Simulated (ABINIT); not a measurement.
# Calculated records

Some values are withheld and marked by numbers in brackets.

```xyz
5
Lattice="4.284 0.000 0.000 0.000 4.284 0.000 0.000 0.000 4.284" Properties=species:S:1:pos:R:3 pbc="T T T" subject="RbSnH3 (Pm-3m): zone-centre phonons" method="DFT LDA, scalar-relativistic, plane waves, PseudoDojo norm-conserving pseudopotentials" program="ABINIT 10.8.3" settings_of_one_run="cutoff 32 Ha, 6×6×6 k-mesh, nonlocal form Legendre, Gaussian occupations, smearing width 0.01 Ha, q point (0, 0, 0), tolvrs 1.00e-10" notes="The structure was built from a prototype and need not be the compound’s stable phase. These are harmonic frequencies at zero temperature: anharmonic shifts and linewidths and thermal expansion are left out. In a metal the frequencies hang on the k mesh and the smearing, most of all near Kohn anomalies." space_group_after_relaxation="Pm-3m" volume_per_atom="15.7 Å³" highest_optical_zone_centre_mode_no_lo_to_term="576.8 cm⁻¹" lowest_optical_zone_centre_mode="[1]" imaginary_optical_modes_at_the_zone_centre_no_q_mesh_in_this_session="yes"
Rb    0.000    0.000    0.000
Sn    2.142    2.142    2.142
H     2.142    2.142    0.000
H     2.142    0.000    2.142
H     0.000    2.142    2.142
```

Q: Give the missing entries.

[1] lowest optical zone-centre mode (RbSnH3): -1215 cm⁻¹. At the LDA level the optical modes of RbSnH3 (Pm-3m) at the zone centre run from 1215i to 577 cm⁻¹, so the structure is a saddle point, with 3 modes beyond 10i cm⁻¹ there.

Wall times in the study that this comes from, which may hold more runs than are used here (ABINIT, LDA, RbSnH3, 5 atoms), on shared hosts:

| run | k-mesh | cutoff | hardware | runs | wall time |
| --- | --- | --- | --- | --- | --- |
| single point | 4×4×4 | 32 Ha | 4 MPI ranks of Arm Neoverse V2 | 1 | 13 s |
| relax cell and atoms | 4×4×4 | 32 Ha | 4 MPI ranks of Arm Neoverse V2 | 2 | 14 to 83 s each |
| relax cell and atoms | 6×6×6 | 40 Ha | 4 MPI ranks of Arm Neoverse V2 | 1 | 1.9 min |
| single point | 6×6×6 | 32 Ha | 4 MPI ranks of Arm Neoverse V2 | 1 | 22 s |
| zone-centre linear response | 6×6×6 | 32 Ha | 4 MPI ranks of Arm Neoverse V2 | 1 | 2.4 min |
| zone-centre analysis | 6×6×6 | 32 Ha | 1 thread of Arm Neoverse V2 | 2 | 0.49 s each |

Each time is that of one step. Some steps read the files of earlier runs, which need not all be listed here.

[Host names and launcher messages were left out of these logs when they were recorded.]

[Logs are printed without paths, hosts, clocks, repeated set-up lines and the standing remarks that a program may print on its own settings, such as how far it seeks lower states.]

[Hosts, paths, dates, database ids (printed as entryN), source tags and the programs' standing remarks are cut or masked in the printed files.]
